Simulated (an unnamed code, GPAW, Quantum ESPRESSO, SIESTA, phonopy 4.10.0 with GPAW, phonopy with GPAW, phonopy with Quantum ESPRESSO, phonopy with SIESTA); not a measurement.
# KMgI3 (Pm-3m): frozen phonons in the unit cell, part 3 of 3

Wanted: relaxed cell and Γ modes of KMgI3 (Pm-3m), from more than one program.

Quantum ESPRESSO 7.5; DFT LDA, plane waves, GBRV ultrasoft pseudopotentials (first level; the others are named where they enter).

So far, highest optical zone-centre mode (no LO-TO term) (cm⁻¹): step 5 (from forces to phonons, Quantum ESPRESSO LDA (own cell)) 193; step 8 (from forces to phonons, GPAW LDA (own cell)) 191; step 12 (force constants by phonopy, SIESTA LDA SZP (own cell)) 176.

The structure was built from a prototype and need not be the compound's stable phase.

## (14) Forces on displaced atoms, GPAW LDA szp(dzp)

Atomic orbitals (szp(dzp)) on a grid make a smaller and less complete basis than plane waves.

This step: DFT LDA, scalar-relativistic, numerical atomic orbitals (szp(dzp)), GPAW PAW setups (GPAW 26.7.0).

The input, forces.py:

```python
import os
import numpy as np
from ase.io import read, write
from gpaw import GPAW, FermiDirac
from glob import glob
from ase.parallel import parprint, world

def calculator(label):
    return GPAW(mode='lcao', basis='szp(dzp)', h=0.14, xc='LDA', kpts={'size': (4, 4, 4), 'gamma': True},
                occupations=FermiDirac(0.01), convergence={'density': 1e-7}, maxiter=200, txt=label + '.txt')

forces = []
for name in sorted(glob('POSCAR-*')):
    atoms = read(name, format='vasp')
    atoms.calc = calculator(name.replace('POSCAR', 'disp'))
    forces.append(atoms.get_forces())
    parprint(name, 'energy', round(atoms.get_potential_energy(), 6), 'eV  largest force', round(float(abs(forces[-1]).max()), 5), 'eV/A', flush=True)
if world.rank == 0:
    np.save('forces.npy', np.array(forces))
```

The input, POSCAR:

```
K  Mg I 
 1.0000000000000000
     5.6549896999999998    0.0000000000000000    0.0000000000000000
     0.0000000000000000    5.6549896999999998    0.0000000000000000
     0.0000000000000000    0.0000000000000000    5.6549896999999998
 K   Mg  I  
   1   1   3
Direct
  0.0000000000000000  0.0000000000000000  0.0000000000000000
  0.5000000000000000  0.5000000000000000  0.5000000000000000
  0.5000000000000000  0.5000000000000000  0.0000000000000000
  0.5000000000000000  0.0000000000000000  0.5000000000000000
  0.0000000000000000  0.5000000000000000  0.5000000000000000
```

The input, displace.py:

```python
import phonopy
from phonopy.interface.calculator import read_crystal_structure, write_supercells_with_displacements

cell, info = read_crystal_structure('POSCAR', interface_mode='vasp')
ph = phonopy.Phonopy(cell, supercell_matrix=[1, 1, 1], primitive_matrix='P')
ph.generate_displacements(distance=0.02)
write_supercells_with_displacements('vasp', ph.supercell, ph.supercells_with_displacements)
ph.save('phonopy_disp.yaml')
print(len(ph.supercells_with_displacements), 'displaced supercells of', len(ph.supercell), 'atoms')
```

Command:

```bash
> python displace.py
> mpirun -n 4 gpaw python forces.py
```

What it wrote:

```text
POSCAR-001 energy -12.815785 eV  largest force 0.00613 eV/A
POSCAR-002 energy -12.815292 eV  largest force 0.07773 eV/A
POSCAR-003 energy -12.815425 eV  largest force 0.07917 eV/A
```

Worked out from the results:

```
net force left over, by displaced cell : 0.00331, 0.00345, 0.00906 eV/Å
```

The largest force components lie between 0.0061 and 0.079 eV/Å. The forces don't sum to zero: up to 0.0091 eV/Å is left over, a ripple of the grid that the frequencies inherit.

## (15) Force constants by phonopy, GPAW LDA szp(dzp)

The input, phonons.py:

```python
import numpy as np
import phonopy

ph = phonopy.load('phonopy_disp.yaml', produce_fc=False, is_nac=False)
f = np.load('forces.npy')
ph.forces = f - f.mean(axis=1, keepdims=True)
ph.produce_force_constants()
ph.symmetrize_force_constants()
ph.run_qpoints([[0, 0, 0]])
print('THz', np.round(ph.qpoints.frequencies[0], 3))
ph.set_irreps([0, 0, 0], degeneracy_tolerance=0.05)
ph.show_irreps()
```

Command:

```bash
> python phonons.py
```

What it wrote:

```text
THz [-1.132 -1.132 -1.132 -1.004 -1.004 -1.004 -0.    -0.     0.     1.456
  1.456  1.456  6.233  6.233  6.233]

-------------------------------
  Irreducible representations
-------------------------------
q-point: [0. 0. 0.]
Point group: m-3m
Point group at q-point: m-3m

Original rotation matrices:

     1         2         3         4         5         6
 --------  --------  --------  --------  --------  --------
  1  0  0  -1  0  0   0 -1  0   0  1  0  -1  0  0   1  0  0
  0  1  0   0 -1  0   1  0  0  -1  0  0   0 -1  0   0  1  0
  0  0  1   0  0 -1   0  0  1   0  0 -1   0  0  1   0  0 -1

     7         8         9        10        11        12
 --------  --------  --------  --------  --------  --------
[...]
13        14        15        16        17        18
 --------  --------  --------  --------  --------  --------
[...]
37        38        39        40        41        42
[...]
43        44        45        46        47        48
[...]
Transformation matrix:

 1.000  0.000  0.000
 0.000  1.000  0.000
[...]
C2        sgd       C3        S6        C4        S4
[...]
C3        S6        C2        sgd       C3        S6
[...]
C4        S4        C3        S6        C4        S4
[...]
C3        S6        C2        sgd       C3        S6
 --------  --------  --------  --------  --------  --------
[...]
C2        sgd       C3        S6        C4        S4
 --------  --------  --------  --------  --------  --------
[...]
0  0 -1   0  0  1   0  0 -1   0  0  1   0  0 -1   0  0  1
  0 -1  0   0  1  0  -1  0  0   1  0  0   0  1  0   0 -1  0

Character table:

  1 (  -1.132): T2u
    ( 3,   0.0) ( 3, 180.0) ( 1, 180.0) ( 1,   0.0) ( 1, 180.0) ( 1,   0.0)
    ( 1, 180.0) ( 1,   0.0) ( 1, 180.0) ( 1,   0.0) ( 1,   0.0) ( 1, 180.0)
    ( 1, 180.0) ( 1,   0.0) ( 1,   0.0) ( 1, 180.0) ( 0,   0.0) ( 0,   0.0)
[...]
4 (  -1.004): T1u
[...]
7 (  -0.000): T1u
[...]
10 (   1.456): T1u
[...]
13 (   6.233): T1u
[...]
( 0,   0.0) ( 0,   0.0) ( 1, 180.0) ( 1,   0.0) ( 0,   0.0) ( 0,   0.0)
    ( 1, 180.0) ( 1,   0.0) ( 0,   0.0) ( 0,   0.0) ( 1,   0.0) ( 1, 180.0)
```

Numbers from this step:

```
highest optical zone-centre mode (no LO-TO term) : 207.9 cm⁻¹
lowest optical zone-centre mode                  : -37.77 cm⁻¹
```

No LO-TO term; unit eigenvectors of the mass-weighted matrix. Modes at Γ, with each element's share of the kinetic energy (negative means imaginary):

```tsv
mode	frequency (cm⁻¹)	symmetry	K %	Mg %	I %
1	-37.8	T2u	0	0	100
2	-37.8	T2u	0	0	100
3	-37.8	T2u	0	0	100
4	-33.5	T1u	29	15	56
5	-33.5	T1u	29	15	56
6	-33.5	T1u	29	15	56
7	0.0	T1u	9	5	86
8	0.0	T1u	9	5	86
9	0.0	T1u	9	5	86
10	48.6	T1u	62	9	29
11	48.6	T1u	62	9	29
12	48.6	T1u	62	9	29
13	207.9	T1u	0	70	29
14	207.9	T1u	0	70	29
15	207.9	T1u	0	70	29
```

The highest optical mode goes from 193 cm⁻¹ in the first level to 208 cm⁻¹ in the same cell.

## (16) Side by side: Quantum ESPRESSO LDA GBRV ultrasoft 45 (own cell) and GPAW LDA szp(dzp)

Numbers from this step:

| Property | Result |
| --- | --- |
| root-mean-square difference | 29.73 cm⁻¹ |
| largest difference | 57.49 cm⁻¹ |

Optical modes, paired by symmetry label. Frequencies side by side, by row:

```tsv
q (reciprocal lattice)	mode	Quantum ESPRESSO LDA GBRV ultrasoft 45 (own cell) (cm⁻¹)	GPAW LDA szp(dzp) (cm⁻¹)
0 0 0	1	-30.1	-33.49
0 0 0	2	-30.1	-33.49
0 0 0	3	-30.1	-33.49
0 0 0	7	19.72	-37.77
0 0 0	8	19.72	-37.77
0 0 0	9	19.72	-37.77
0 0 0	10	51.17	48.58
0 0 0	11	51.17	48.58
0 0 0	12	51.17	48.58
0 0 0	13	193.3	207.9
0 0 0	14	193.3	207.9
0 0 0	15	193.3	207.9
```

The largest difference on the solved modes is 57.5 cm⁻¹, 30 % of the first level's highest frequency, on a mode that goes from 20 to 38i cm⁻¹.

## (17) All levels side by side

Results are set side by side.

Optical modes at the zone centre, no LO-TO term. Levels:

```tsv
level	volume (Å³/atom)	highest (cm⁻¹)	median (cm⁻¹)	lowest optical (cm⁻¹)	imaginary modes
Quantum ESPRESSO LDA GBRV ultrasoft 45 (own cell)	36.17	193.3	35.4	-30.1	3
GPAW LDA 650 (own cell)	36.29	190.6	34.8	-31.8	3
SIESTA LDA SZP (own cell)	38.81	176	-5.7	-37.4	6
GPAW LDA szp(dzp)	36.17	207.9	7.5	-37.8	6
```

The highest mode spans 176.0 to 207.9 cm⁻¹ over the rows.

## (18) Results

```
space group after relaxation                                                       : Pm-3m
highest and lowest optical mode, Quantum ESPRESSO LDA GBRV ultrasoft 45 (own cell) : 193 and -30 cm⁻¹
highest and lowest optical mode, GPAW LDA 650 (own cell)                           : 191 and -32 cm⁻¹
highest and lowest optical mode, SIESTA LDA SZP (own cell)                         : 176 and -37 cm⁻¹
highest and lowest optical mode, GPAW LDA szp(dzp)                                 : 208 and -38 cm⁻¹
highest optical zone-centre mode (no LO-TO term) (first level)                     : 193.3 cm⁻¹
```

What this shows: With Quantum ESPRESSO LDA the optical modes of KMgI3 at the zone centre run from 30i to 193 cm⁻¹, so the structure is a saddle point at this level. Without the LO-TO term the highest polar mode is the transverse one. In the first level's cell, GPAW LDA szp(dzp) misses Quantum ESPRESSO LDA GBRV ultrasoft 45 by 15 % of its highest frequency (root mean square). Each in its own relaxed cell, GPAW LDA 650 misses Quantum ESPRESSO LDA GBRV ultrasoft 45 by 0.86 %, and SIESTA LDA SZP, the farthest, misses it by 16 % of its highest frequency (root mean square). Of the further levels SIESTA LDA SZP (own cell) and GPAW LDA szp(dzp) stand closest, 14 % apart by the same measure. Imaginary modes count as negative numbers here; near zero a small change of the force constants moves a frequency far, so these shares overstate differences in soft modes and another measure could rank the levels otherwise. The forces of GPAW LDA szp(dzp) don't sum to zero, a ripple of the grid, which takes part in the differences above. Where modes are paired by rank, a crossing of modes can hide larger changes than these shares show. Every level has imaginary modes at the zone centre, so this structure is a saddle point. No LO-TO term was added to the displaced-cell results, so polar modes near Γ lack their splitting. These are harmonic frequencies at zero temperature: anharmonic shifts and linewidths and thermal expansion are left out. Spin-orbit coupling is left out, which can matter for the heavy elements here. The unnamed code's run uses PAW files made for PBE under another functional. The structure is a hypothetical one, built on a prototype.

[Host names and launcher messages were left out of these logs when they were recorded.]

[Logs are printed without paths, hosts, clocks, repeated set-up lines and the standing remarks that a program may print on its own settings, such as how far it seeks lower states.]

[Hosts, paths, dates, database ids (printed as entryN), source tags and the programs' standing remarks are cut or masked in the printed files.]
